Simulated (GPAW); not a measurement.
# 1T-PdTe2 monolayer: work function by functional and basis

How far do functional and basis move the work function of 1T-PdTe2 monolayer?

Method: GPAW, PAW setups; layer in a repeated cell with vacuum, relaxation of atoms and in-plane cell, in the first sound run; inputs show where later runs differ, in GPAW 26.7.0.

## 1. The starting structure

The cell holds 3 atoms: 2 Te and 1 Pd. Its edges and angles: a = 4.030 Å, b = 4.030 Å, c = 18.541 Å, α = 90.0°, β = 90.0°, γ = 120.0°. Vacuum lies along c.

## 2. Relaxing the atoms

Forces are removed first; all later runs use this geometry.

File run.py:

```python
import json
import numpy as np
from ase import Atoms
from ase.filters import FrechetCellFilter
from ase.optimize import BFGS
from gpaw import GPAW, PW

slab = Atoms(
    ['Te', 'Pd', 'Te'],
    positions=[
        [2.01500, 1.16336, 8.00000],
        [0.00000, 0.00000, 9.27050],
        [-0.00000, 2.32672, 10.54100]],
    cell=[[4.03, 0.0, 0.0], [-2.015, 3.49008, 0.0], [0.0, 0.0, 18.541]],
    pbc=[True, True, True])

slab.calc = GPAW(mode=PW(600), xc='PBE', kpts={'size': (9, 9, 1), 'gamma': True},
                 occupations={'name': 'fermi-dirac', 'width': 0.05}, nbands='160%',
                 convergence={'density': 1e-05}, maxiter=200,
                 symmetry={'tolerance': 1e-3}, txt='slab.txt')
result = {}
# The in-plane cell is free; stress needs a cell that repeats along all three vectors
path = []
opt = BFGS(FrechetCellFilter(slab, mask=[1, 1, 0, 0, 0, 1]), maxstep=0.2)
opt.attach(lambda: path.append((slab.get_potential_energy(), slab.positions.tolist(), slab.get_forces().tolist())))
result['relaxed'] = bool(opt.run(fmax=0.02, steps=45))
result['path'] = path
result['cell'] = slab.cell.tolist()
print('in-plane lattice', slab.cell.cellpar().round(4)[[0, 1, 5]])
energy = slab.get_potential_energy()
fermi = slab.calc.get_fermi_level()
v = slab.calc.get_electrostatic_potential().mean((0, 1)) - fermi
n = slab.calc.get_pseudo_density().mean((0, 1))
L = slab.cell[2, 2]
z = np.arange(len(v)) * L / len(v)
low, high = slab.positions[:, 2].min(), slab.positions[:, 2].max()
below, above = np.interp([low - 5.8, high + 5.8], z, v)
slopes = [np.interp(x, z, np.gradient(v, z)) for x in (low - 5.8, high + 5.8)]
eps = np.array([[slab.calc.get_eigenvalues(k, s) for k in range(len(slab.calc.get_ibz_k_points()))]
                for s in range(slab.calc.get_number_of_spins())]) - fermi
top, bottom = eps[eps < 0].max(), eps[eps > 0].min()
dipole = slab.get_dipole_moment()[2]
print(f'energy {energy:.4f} eV, Fermi level {fermi:.4f} eV, dipole {dipole:.5f} e A')
print(f'potential 5.8 A off the faces, from the Fermi level: lower {below:.4f} eV, upper {above:.4f} eV')
print(f'slope of the potential there: lower {slopes[0]:.5f}, upper {slopes[1]:.5f} eV/A')
print(f'nearest levels on the mesh: {top:.4f} and {bottom:.4f} eV')
print('magnetic moment', round(slab.get_magnetic_moment(), 3))
result.update(energy=energy, fermi=fermi, dipole=dipole, below=below, above=above, slopes=slopes, edges=[top, bottom],
              z=z.tolist(), v=v.tolist(), n=n.tolist(), positions=slab.positions.tolist(),
              forces=slab.get_forces(apply_constraint=False).tolist(), moments=slab.get_magnetic_moments().tolist())
json.dump(result, open('result.json', 'w'))
```

On the command line:

```
OMP_NUM_THREADS=1 OPENBLAS_NUM_THREADS=1 python run.py
```

The program printed:

```text
Step          Energy          fmax
BFGS:    0      -10.939502        0.955888
BFGS:    1      -10.973721        0.742104
BFGS:    2      -11.019234        0.188644
BFGS:    3      -11.021310        0.181544
BFGS:    4      -11.024904        0.228830
BFGS:    5      -11.029494        0.216143
BFGS:    6      -11.033430        0.120939
BFGS:    7      -11.034629        0.035461
BFGS:    8      -11.034772        0.004849
in-plane lattice [  4.0176   4.0176 120.    ]
energy -11.0332 eV, Fermi level -1.0132 eV, dipole -0.00051 e A
potential 5.8 A off the faces, from the Fermi level: lower 4.5330 eV, upper 4.5330 eV
slope of the potential there: lower 0.00005, upper -0.00005 eV/A
nearest levels on the mesh: -0.0871 and 0.1531 eV
magnetic moment 0.0
```

Run time: 6 min. Hardware: 1 thread of Arm Neoverse V2, shared host; peak memory 0.37 GiB.

This step gave:

```yaml
dipole_along_the_normal: -5.15e-4 e·Å
levels_nearest_the_fermi_level_on_the_mesh: -0.08712, 0.1531 eV from the Fermi level
```

Electrostatic potential energy of an electron (without an applied field's), less the Fermi level, planar mean against z:

| z (Å) | electrostatic potential energy of an electron (without an applied field's), less the Fermi level, planar mean (eV) |
| --- | --- |
| 0.0 | 4.53 |
| 0.5 | 4.53 |
| 1.0 | 4.53 |
| 1.5 | 4.53 |
| 2.0 | 4.53 |
| 2.5 | 4.53 |
| 3.0 | 4.53 |
| 3.5 | 4.53 |
| 4.0 | 4.53 |
| 4.5 | 4.53 |
| 5.0 | 4.51 |
| 5.5 | 4.45 |
| 6.0 | 4.23 |
| 6.5 | 3.39 |
| 7.0 | 0.252 |
| 7.5 | -9.05 |
| 8.0 | -15.1 |
| 8.5 | -7.31 |
| 9.0 | -9.14 |
| 9.5 | -9.56 |
| 10.0 | -6.97 |
| 10.5 | -14.7 |
| 11.0 | -10.1 |
| 11.5 | -0.220 |
| 12.0 | 3.26 |
| 12.5 | 4.20 |
| 13.0 | 4.44 |
| 13.5 | 4.51 |
| 14.0 | 4.53 |
| 14.5 | 4.53 |
| 15.0 | 4.53 |
| 15.5 | 4.53 |
| 16.0 | 4.53 |
| 16.5 | 4.53 |
| 17.0 | 4.53 |
| 17.5 | 4.53 |
| 18.0 | 4.53 |

The pseudo valence density, planar mean by z:

z (Å), pseudo valence density, planar mean (e/Å³) and a bar:
```
      4.0       0.00 
      4.5       0.00 
      5.0       0.00 
      5.5       0.00 
      6.0       0.01 
      6.5       0.05 #
      7.0       0.15 ####
      7.5       0.21 ######
      8.0       0.14 ####
      8.5       0.40 ###########
      9.0       0.97 ############################
      9.5       1.06 ##############################
     10.0       0.41 ############
     10.5       0.16 #####
     11.0       0.20 ######
     11.5       0.16 #####
     12.0       0.05 #
     12.5       0.01 
     13.0       0.00 
     13.5       0.00 
     14.0       0.00 
     14.5       0.00
```

The relaxation lowered the energy of the cell by 0.0956 eV (energies extrapolated to zero smearing; the optimiser's log prints free energies). The largest force left on a free atom is 0.0048 eV/Å.

## 3. Plane waves, PBE

The work function is the vacuum plateau of the electrostatic potential less the Fermi level; a dipole layer lets the two faces have plateaus of their own.

This step: GPAW, PAW setups; slab in vacuum (GPAW 26.7.0).

The cell differs from the one that the last finished run ended in (c 18.541 → 18.761 Å).

Changes to run.py since step 2:

```diff
@@ -3,4 +3,2 @@
 from ase import Atoms
-from ase.filters import FrechetCellFilter
-from ase.optimize import BFGS
 from gpaw import GPAW, PW
@@ -10,21 +8,14 @@
     positions=[
-        [2.01500, 1.16336, 8.00000],
-        [0.00000, 0.00000, 9.27050],
-        [-0.00000, 2.32672, 10.54100]],
-    cell=[[4.03, 0.0, 0.0], [-2.015, 3.49008, 0.0], [0.0, 0.0, 18.541]],
-    pbc=[True, True, True])
+        [2.00882, 1.15979, 8.00000],
+        [-0.00000, -0.00000, 9.38036],
+        [-0.00000, 2.31959, 10.76072]],
+    cell=[[4.01765, 0.0, 0.0], [-2.00882, 3.47938, 0.0], [0.0, 0.0, 18.7607]],
+    pbc=[True, True, False])
 
-slab.calc = GPAW(mode=PW(600), xc='PBE', kpts={'size': (9, 9, 1), 'gamma': True},
+slab.calc = GPAW(mode=PW(400), xc='PBE', kpts={'size': (9, 9, 1), 'gamma': True},
                  occupations={'name': 'fermi-dirac', 'width': 0.05}, nbands='160%',
                  convergence={'density': 1e-05}, maxiter=200,
+                 poissonsolver={'dipolelayer': 'xy'},
                  symmetry={'tolerance': 1e-3}, txt='slab.txt')
 result = {}
-# The in-plane cell is free; stress needs a cell that repeats along all three vectors
-path = []
-opt = BFGS(FrechetCellFilter(slab, mask=[1, 1, 0, 0, 0, 1]), maxstep=0.2)
-opt.attach(lambda: path.append((slab.get_potential_energy(), slab.positions.tolist(), slab.get_forces().tolist())))
-result['relaxed'] = bool(opt.run(fmax=0.02, steps=45))
-result['path'] = path
-result['cell'] = slab.cell.tolist()
-print('in-plane lattice', slab.cell.cellpar().round(4)[[0, 1, 5]])
 energy = slab.get_potential_energy()
```

The program printed:

```text
energy -10.9696 eV, Fermi level -1.0531 eV, dipole -0.00024 e A
potential 5.8 A off the faces, from the Fermi level: lower 4.5340 eV, upper 4.5310 eV
slope of the potential there: lower 0.00001, upper -0.00001 eV/A
nearest levels on the mesh: -0.0874 and 0.1534 eV
magnetic moment 0.0
```

Elapsed: 26 s, on 1 thread; peak memory 0.21 GiB.

This step gave:

```
dipole along the normal                    : -2.40e-4 e·Å
levels nearest the Fermi level on the mesh : -0.08740, 0.1534 eV from the Fermi level
upper work function                        : 4.531 eV
lower work function                        : 4.534 eV
```

Table of electrostatic potential energy of an electron (without an applied field's), less the Fermi level, planar mean by z:

| z (Å) | electrostatic potential energy of an electron (without an applied field's), less the Fermi level, planar mean (eV) |
| --- | --- |
| 0.0 | 4.53 |
| 0.5 | 4.53 |
| 1.0 | 4.53 |
| 1.5 | 4.53 |
| 2.0 | 4.53 |
| 2.5 | 4.53 |
| 3.0 | 4.53 |
| 3.5 | 4.53 |
| 4.0 | 4.53 |
| 4.5 | 4.53 |
| 5.0 | 4.52 |
| 5.5 | 4.47 |
| 6.0 | 4.31 |
| 6.5 | 3.68 |
| 7.0 | 1.32 |
| 7.5 | -6.39 |
| 8.0 | -15.6 |
| 8.5 | -8.70 |
| 9.0 | -7.96 |
| 9.5 | -10.5 |
| 10.0 | -6.55 |
| 10.5 | -13.0 |
| 11.0 | -12.6 |
| 11.5 | -1.76 |
| 12.0 | 2.82 |
| 12.5 | 4.08 |
| 13.0 | 4.41 |
| 13.5 | 4.50 |
| 14.0 | 4.52 |
| 14.5 | 4.53 |
| 15.0 | 4.53 |
| 15.5 | 4.53 |
| 16.0 | 4.53 |
| 16.5 | 4.53 |
| 17.0 | 4.53 |
| 17.5 | 4.53 |
| 18.0 | 4.53 |
| 18.5 | 4.53 |

The pseudo valence density, planar mean oscillates, so the rows of the table below give means over windows of 1 Å about each position, cut where the curve ends. Its maxima inside the range that stand out by 2 % of the span (Å: e/Å³): 7.5: 0.235, 9.4: 1.39, 11.3: 0.235. Its minima: 7.9: 0.104, 10.8: 0.104.

The pseudo valence density, planar mean by z; means over each step:

| z (Å) | pseudo valence density, planar mean (e/Å³) |
| --- | --- |
| 4 | 6.5e-5 |
| 5 | 8.6e-4 |
| 6 | 0.0122 |
| 7 | 0.126 |
| 8 | 0.198 |
| 9 | 0.814 |
| 10 | 0.584 |
| 11 | 0.179 |
| 12 | 0.0817 |
| 13 | 0.00629 |
| 14 | 4.5e-4 |
| 15 | 3.6e-5 |

The potential is flat to 1.4e-5 eV/Å where it is read, so the vacuum is wide enough.

## 4. Self-consistent run: xc = "vdW-DF2"

The same geometry under vdW-DF2, to see how far the functional moves the levels against the vacuum (the van der Waals functionals take revPBE setups).

Changes to run.py since step 3:

```diff
@@ -14,3 +14,3 @@
 
-slab.calc = GPAW(mode=PW(400), xc='PBE', kpts={'size': (9, 9, 1), 'gamma': True},
+slab.calc = GPAW(mode=PW(400), xc='vdW-DF2', kpts={'size': (9, 9, 1), 'gamma': True},
                  occupations={'name': 'fermi-dirac', 'width': 0.05}, nbands='160%',
```

The program printed:

```text
energy -307.0103 eV, Fermi level -1.3205 eV, dipole -0.00024 e A
potential 5.8 A off the faces, from the Fermi level: lower 4.9438 eV, upper 4.9408 eV
slope of the potential there: lower -0.00023, upper 0.00023 eV/A
nearest levels on the mesh: -0.0499 and 0.1154 eV
magnetic moment 0.0
```

It took 33 s on 1 thread; peak memory 0.39 GiB.

This step gave:

```yaml
dipole_along_the_normal: -2.38e-4 e·Å
levels_nearest_the_fermi_level_on_the_mesh: -0.04994, 0.1154 eV from the Fermi level
upper_work_function: 4.941 eV
lower_work_function: 4.944 eV
```

Table of electrostatic potential energy of an electron (without an applied field's), less the Fermi level, planar mean by z:

| z (Å) | electrostatic potential energy of an electron (without an applied field's), less the Fermi level, planar mean (eV) |
| --- | --- |
| 0 | 4.94 |
| 1 | 4.94 |
| 2 | 4.94 |
| 3 | 4.94 |
| 4 | 4.94 |
| 5 | 4.92 |
| 6 | 4.66 |
| 7 | 1.46 |
| 8 | -15.6 |
| 9 | -8.13 |
| 10 | -6.71 |
| 11 | -12.6 |
| 12 | 3.03 |
| 13 | 4.78 |
| 14 | 4.93 |
| 15 | 4.94 |
| 16 | 4.94 |
| 17 | 4.94 |
| 18 | 4.94 |

The pseudo valence density, planar mean by z:

| z (Å) | pseudo valence density, planar mean (e/Å³) |
| --- | --- |
| 0.00 | 0 |
| 0.42 | 0 |
| 1.04 | 0 |
| 1.46 | 0 |
| 2.08 | 1.8e-6 |
| 2.50 | 3.8e-6 |
| 2.92 | 7.9e-6 |
| 3.54 | 2.6e-5 |
| 3.96 | 6.5e-5 |
| 4.59 | 2.9e-4 |
| 5.00 | 8.1e-4 |
| 5.42 | 0.00226 |
| 6.05 | 0.0109 |
| 6.46 | 0.0315 |
| 7.09 | 0.141 |
| 7.50 | 0.235 |
| 7.92 | 0.103 |
| 8.55 | 0.375 |
| 8.96 | 0.668 |
| 9.59 | 1.11 |
| 10.01 | 0.449 |
| 10.63 | 0.143 |
| 11.05 | 0.184 |
| 11.46 | 0.203 |
| 12.09 | 0.0531 |
| 12.51 | 0.0185 |
| 13.13 | 0.00380 |
| 13.55 | 0.00135 |
| 13.97 | 4.8e-4 |
| 14.59 | 1.1e-4 |
| 15.01 | 4.0e-5 |
| 15.63 | 1.2e-5 |
| 16.05 | 6.1e-6 |
| 16.47 | 3.3e-6 |
| 17.09 | 0 |
| 17.51 | 0 |
| 18.14 | 0 |
| 18.55 | 0 |

Force by atom:

| atom | x (eV/Å) | y (eV/Å) | z (eV/Å) | size |
| --- | --- | --- | --- | --- |
| Te1 | 0.00 | 0.00 | -1.22 | 1.22 |
| Pd2 | 0.00 | 0.00 | 0.00 | 0.00 |
| Te3 | 0.00 | 0.00 | 1.22 | 1.22 |

The upper face's work function is 4.941 eV, against 4.531 eV in the first plane-wave PBE run at this geometry.

## 5. Self-consistent run: xc = "revPBE"

The same geometry under revPBE, to see how far the functional moves the levels against the vacuum.

Changes to run.py since step 4:

```diff
@@ -14,3 +14,3 @@
 
-slab.calc = GPAW(mode=PW(400), xc='vdW-DF2', kpts={'size': (9, 9, 1), 'gamma': True},
+slab.calc = GPAW(mode=PW(400), xc='revPBE', kpts={'size': (9, 9, 1), 'gamma': True},
                  occupations={'name': 'fermi-dirac', 'width': 0.05}, nbands='160%',
```

The program printed:

```text
energy -9.9192 eV, Fermi level -0.9553 eV, dipole -0.00024 e A
potential 5.8 A off the faces, from the Fermi level: lower 4.4282 eV, upper 4.4252 eV
slope of the potential there: lower 0.00001, upper -0.00001 eV/A
nearest levels on the mesh: -0.0988 and 0.1644 eV
magnetic moment 0.0
```

Wall time 26 s (1 thread); peak memory 0.21 GiB.

This step gave:

```yaml
dipole_along_the_normal: -2.39e-4 e·Å
levels_nearest_the_fermi_level_on_the_mesh: -0.09878, 0.1644 eV from the Fermi level
upper_work_function: 4.425 eV
lower_work_function: 4.428 eV
```

The electrostatic potential energy of an electron (without an applied field's), less the Fermi level, planar mean by z:

| z (Å) | electrostatic potential energy of an electron (without an applied field's), less the Fermi level, planar mean (eV) |
| --- | --- |
| 0.0 | 4.43 |
| 0.5 | 4.43 |
| 1.0 | 4.43 |
| 1.5 | 4.43 |
| 2.0 | 4.43 |
| 2.5 | 4.43 |
| 3.0 | 4.43 |
| 3.5 | 4.43 |
| 4.0 | 4.43 |
| 4.5 | 4.42 |
| 5.0 | 4.41 |
| 5.5 | 4.37 |
| 6.0 | 4.20 |
| 6.5 | 3.58 |
| 7.0 | 1.23 |
| 7.5 | -6.47 |
| 8.0 | -15.6 |
| 8.5 | -8.78 |
| 9.0 | -8.03 |
| 9.5 | -10.6 |
| 10.0 | -6.63 |
| 10.5 | -13.1 |
| 11.0 | -12.7 |
| 11.5 | -1.84 |
| 12.0 | 2.73 |
| 12.5 | 3.98 |
| 13.0 | 4.30 |
| 13.5 | 4.39 |
| 14.0 | 4.42 |
| 14.5 | 4.42 |
| 15.0 | 4.42 |
| 15.5 | 4.43 |
| 16.0 | 4.43 |
| 16.5 | 4.43 |
| 17.0 | 4.43 |
| 17.5 | 4.43 |
| 18.0 | 4.43 |
| 18.5 | 4.43 |

The upper face's work function is 4.425 eV, against 4.531 eV in the first plane-wave PBE run at this geometry.

## 6. Self-consistent run: xc = "LDA"

The same geometry under LDA, to see how far the functional moves the levels against the vacuum.

Changes to run.py since step 5:

```diff
@@ -14,3 +14,3 @@
 
-slab.calc = GPAW(mode=PW(400), xc='revPBE', kpts={'size': (9, 9, 1), 'gamma': True},
+slab.calc = GPAW(mode=PW(400), xc='LDA', kpts={'size': (9, 9, 1), 'gamma': True},
                  occupations={'name': 'fermi-dirac', 'width': 0.05}, nbands='160%',
```

The program printed:

```text
energy -13.4060 eV, Fermi level -1.3393 eV, dipole -0.00025 e A
potential 5.8 A off the faces, from the Fermi level: lower 4.8008 eV, upper 4.7978 eV
slope of the potential there: lower 0.00002, upper -0.00002 eV/A
nearest levels on the mesh: -0.0758 and 0.1405 eV
magnetic moment 0.0
```

Run time: 26 s. Hardware: 1 thread; peak memory 0.2 GiB.

This step gave:

```yaml
dipole_along_the_normal: -2.48e-4 e·Å
levels_nearest_the_fermi_level_on_the_mesh: -0.07580, 0.1405 eV from the Fermi level
upper_work_function: 4.798 eV
lower_work_function: 4.801 eV
```

The electrostatic potential energy of an electron (without an applied field's), less the Fermi level, planar mean by z:

| z (Å) | electrostatic potential energy of an electron (without an applied field's), less the Fermi level, planar mean (eV) |
| --- | --- |
| 0.0 | 4.80 |
| 0.5 | 4.80 |
| 1.0 | 4.80 |
| 1.5 | 4.80 |
| 2.0 | 4.80 |
| 2.5 | 4.80 |
| 3.0 | 4.80 |
| 3.5 | 4.80 |
| 4.0 | 4.80 |
| 4.5 | 4.80 |
| 5.0 | 4.79 |
| 5.5 | 4.74 |
| 6.0 | 4.58 |
| 6.5 | 3.96 |
| 7.0 | 1.61 |
| 7.5 | -6.06 |
| 8.0 | -15.2 |
| 8.5 | -8.33 |
| 9.0 | -7.63 |
| 9.5 | -10.2 |
| 10.0 | -6.19 |
| 10.5 | -12.6 |
| 11.0 | -12.2 |
| 11.5 | -1.44 |
| 12.0 | 3.11 |
| 12.5 | 4.36 |
| 13.0 | 4.68 |
| 13.5 | 4.77 |
| 14.0 | 4.79 |
| 14.5 | 4.80 |
| 15.0 | 4.80 |
| 15.5 | 4.80 |
| 16.0 | 4.80 |
| 16.5 | 4.80 |
| 17.0 | 4.80 |
| 17.5 | 4.80 |
| 18.0 | 4.80 |
| 18.5 | 4.80 |

The upper face's work function is 4.798 eV, against 4.531 eV in the first plane-wave PBE run at this geometry.

## 7. OptPBE vdW: xc = "optPBE-vdW"

The same geometry under optPBE-vdW, to see how far the functional moves the levels against the vacuum (the van der Waals functionals take revPBE setups).

Changes to run.py since step 6:

```diff
@@ -14,3 +14,3 @@
 
-slab.calc = GPAW(mode=PW(400), xc='LDA', kpts={'size': (9, 9, 1), 'gamma': True},
+slab.calc = GPAW(mode=PW(400), xc='optPBE-vdW', kpts={'size': (9, 9, 1), 'gamma': True},
                  occupations={'name': 'fermi-dirac', 'width': 0.05}, nbands='160%',
```

The program printed:

```text
energy -55.4897 eV, Fermi level -1.2320 eV, dipole -0.00024 e A
potential 5.8 A off the faces, from the Fermi level: lower 4.7776 eV, upper 4.7747 eV
slope of the potential there: lower -0.00001, upper 0.00001 eV/A
nearest levels on the mesh: -0.0699 and 0.1349 eV
magnetic moment 0.0
```

The job ended after 37 s (1 thread; peak memory 0.39 GiB).

Numbers from this step:

```
dipole along the normal                    : -2.39e-4 e·Å
levels nearest the Fermi level on the mesh : -0.06989, 0.1349 eV from the Fermi level
upper work function                        : 4.775 eV
lower work function                        : 4.778 eV
```

The upper face's work function is 4.775 eV, against 4.531 eV in the first plane-wave PBE run at this geometry.

## 8. Self-consistent run: xc = "RPBE"

The same geometry under RPBE, to see how far the functional moves the levels against the vacuum.

Changes to run.py since step 7:

```diff
@@ -14,3 +14,3 @@
 
-slab.calc = GPAW(mode=PW(400), xc='optPBE-vdW', kpts={'size': (9, 9, 1), 'gamma': True},
+slab.calc = GPAW(mode=PW(400), xc='RPBE', kpts={'size': (9, 9, 1), 'gamma': True},
                  occupations={'name': 'fermi-dirac', 'width': 0.05}, nbands='160%',
```

The program printed:

```text
energy -9.7387 eV, Fermi level -0.9475 eV, dipole -0.00024 e A
potential 5.8 A off the faces, from the Fermi level: lower 4.4300 eV, upper 4.4270 eV
slope of the potential there: lower 0.00001, upper -0.00001 eV/A
nearest levels on the mesh: -0.0993 and 0.1644 eV
magnetic moment 0.0
```

The job ended after 26 s (1 thread; peak memory 0.21 GiB).

Numbers from this step:

```
dipole along the normal                    : -2.38e-4 e·Å
levels nearest the Fermi level on the mesh : -0.09929, 0.1644 eV from the Fermi level
upper work function                        : 4.427 eV
lower work function                        : 4.430 eV
```

Table of electrostatic potential energy of an electron (without an applied field's), less the Fermi level, planar mean by z:

| z (Å) | electrostatic potential energy of an electron (without an applied field's), less the Fermi level, planar mean (eV) |
| --- | --- |
| 0.0 | 4.43 |
| 0.5 | 4.43 |
| 1.0 | 4.43 |
| 1.5 | 4.43 |
| 2.0 | 4.43 |
| 2.5 | 4.43 |
| 3.0 | 4.43 |
| 3.5 | 4.43 |
| 4.0 | 4.43 |
| 4.5 | 4.42 |
| 5.0 | 4.41 |
| 5.5 | 4.36 |
| 6.0 | 4.20 |
| 6.5 | 3.57 |
| 7.0 | 1.21 |
| 7.5 | -6.50 |
| 8.0 | -15.7 |
| 8.5 | -8.81 |
| 9.0 | -8.05 |
| 9.5 | -10.6 |
| 10.0 | -6.66 |
| 10.5 | -13.1 |
| 11.0 | -12.7 |
| 11.5 | -1.87 |
| 12.0 | 2.71 |
| 12.5 | 3.97 |
| 13.0 | 4.30 |
| 13.5 | 4.39 |
| 14.0 | 4.42 |
| 14.5 | 4.42 |
| 15.0 | 4.43 |
| 15.5 | 4.43 |
| 16.0 | 4.43 |
| 16.5 | 4.43 |
| 17.0 | 4.43 |
| 17.5 | 4.43 |
| 18.0 | 4.43 |
| 18.5 | 4.43 |

The upper face's work function is 4.427 eV, against 4.531 eV in the first plane-wave PBE run at this geometry.

(Continued in part 2 of 2.)

[Logs are printed without paths, hosts, clocks, repeated set-up lines and the standing remarks that a program may print on its own settings, such as how far it seeks lower states.]

[Hosts, paths, dates, database ids (printed as entryN), source tags and the programs' standing remarks are cut or masked in the printed files.]
